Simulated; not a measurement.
Computed results, one entry a study.

```
! title: Lattice dynamics of WS2 monolayer (1T)
! method: DFT PBEsol, scalar-relativistic, plane waves, PAW; PAW set soft_1
! program: unnamed code
! settings of one run: cutoff 420 eV, 18×18×1 k-mesh, 6×6×1 q-mesh, Methfessel-Paxton occupations, smearing width 0.2 eV, PAW set soft 1
! cost: 5 runs, 24 min in all on 4 threads of Arm Neoverse V1, shared host (the runs of this entry)
! notes: Values taken over the cell’s volume include its vacuum. The program’s warnings: symmetry narrowed by fft grid and vibrations at or below zero. With no gap, or one that is small against the smearing, the frequencies hang on the k mesh and the smearing, most of all near Kohn anomalies. In a sheet or slab the interpolated bending branch near Γ is rough, since the rotational sum rule isn’t imposed. Spin-orbit coupling is left out, which can matter for the heavy elements here. The PAW files were made for PBE and serve the other functionals too. The starting cell was built on a prototype and not taken from a measurement. [rest of the remark cut]
! space group after relaxation (within 0.01 Å): P-3m1
! area per atom: 2.86 Å²
! electronic character: no gap on this mesh
! highest optical mode at the zone centre (no LO-TO term): 383 cm⁻¹
! lowest optical zone-centre mode: 226 cm⁻¹
! lowest mode on the q mesh (acoustic modes at Γ apart): -212 cm⁻¹
! highest frequency on the path or at a solved wavevector: 387 cm⁻¹
! imaginary modes on the 6×6×1 q mesh: yes
CELL_PARAMETERS angstrom
3.14530 0.00000 0.00000
-1.57265 2.72391 0.00000
0.00000 0.00000 29.50400
ATOMIC_POSITIONS crystal
W 0.00000 0.00000 0.33894
S 0.33333 0.66667 0.39283
S 0.66667 0.33333 0.28505
```

[Logs are printed without paths, hosts, clocks, repeated set-up lines and the standing remarks that a program may print on its own settings, such as how far it seeks lower states.]

[Hosts, paths, dates, database ids (printed as entryN), source tags and the programs' standing remarks are cut or masked in the printed files.]
